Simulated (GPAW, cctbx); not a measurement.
## What do these deviations say about the bonding?

Li2O, Fm-3m (no. 225), a = 4.6733 Å, b = 4.6733 Å, c = 4.6733 Å, α = 90.00°, β = 90.00°, γ = 90.00°.

| atom | mult. | x | y | z |
| --- | --- | --- | --- | --- |
| O1 | 4 | 0 | 0 | 0 |
| Li1 | 8 | 1/4 | 3/4 | 3/4 |

The structure was built from the fluorite structure type, with a starting volume within about 10 % of a database entry's, and then relaxed; it need not be the stable form.

Absolute values of the static structure factors of the conventional cell from DFT (PBE, GPAW) against free spherical atoms, in electrons:

| hkl | d (Å) | free atoms | crystal |
| --- | --- | --- | --- |
| 111 | 2.698 | 23.33 | 25.02 |
| 020 | 2.337 | 7.80 | 8.69 |
| 022 | 1.652 | 28.15 | 28.24 |
| 131 | 1.409 | 13.75 | 13.61 |
| 222 | 1.349 | 2.47 | 2.33 |
| 040 | 1.168 | 20.70 | 20.55 |
| 133 | 1.072 | 10.15 | 10.07 |
| 042 | 1.045 | 1.30 | 1.20 |
| 242 | 0.954 | 16.69 | 16.66 |

**Question.** Which way does charge move, and which reflections show it best?

Project each element's phase sum on the total phase. |F| rises if density moves to atoms that scatter in phase and falls if it moves to atoms that scatter against it; the rule is for low angles, since changes of shape take over beyond. Where all elements are in phase the terms compete, and the compactness of the donor's and the acceptor's density matters too.

| hkl | O in phase | Li in phase | change (e) | (%) |
| --- | --- | --- | --- | --- |
| 111 | +4.0 | 0.0 | +1.68 | +7.2 |
| 020 | +4.0 | -8.0 | +0.89 | +11.4 |
| 022 | +4.0 | +8.0 | +0.09 | +0.3 |
| 131 | +4.0 | 0.0 | -0.14 | -1.0 |
| 222 | +4.0 | -8.0 | -0.14 | -5.7 |
| 040 | +4.0 | +8.0 | -0.14 | -0.7 |
| 133 | +4.0 | 0.0 | -0.08 | -0.8 |
| 042 | +4.0 | -8.0 | -0.10 | -7.6 |

Low-angle reflections that set elements apart and change by more than 0.05 e: 111 and 020. The signs fit a gain of density on O and a loss on Li. The best witness is 020, +11.4 %, where O enters with +4.0. The real-space density agrees: Voronoi charges O -0.49, Li +0.25 e. The shortest bond, O–Li, has Δρ = +0.06 e/Å³ at its midpoint, which with the charge transfer marks a mainly ionic contact.

Measured cost of the runs behind these results (Li2O), all on 1 thread of Intel Xeon at 2.80GHz (Skylake/Cascade Lake), shared host:

| program | run | level | atoms | k-mesh | cutoff | wall time |
| --- | --- | --- | --- | --- | --- | --- |
| GPAW | relaxation | PBE | 3 | 5×5×5 | 900 eV | 32 s |
| GPAW | SCF and density | PBE | 3 | 7×7×7 | 550 eV | 17 s |
| cctbx | structure factors | – | – | – | – | 0.7 s |

Each time is that of one step. Some steps read the files of earlier runs, which need not all be listed here.
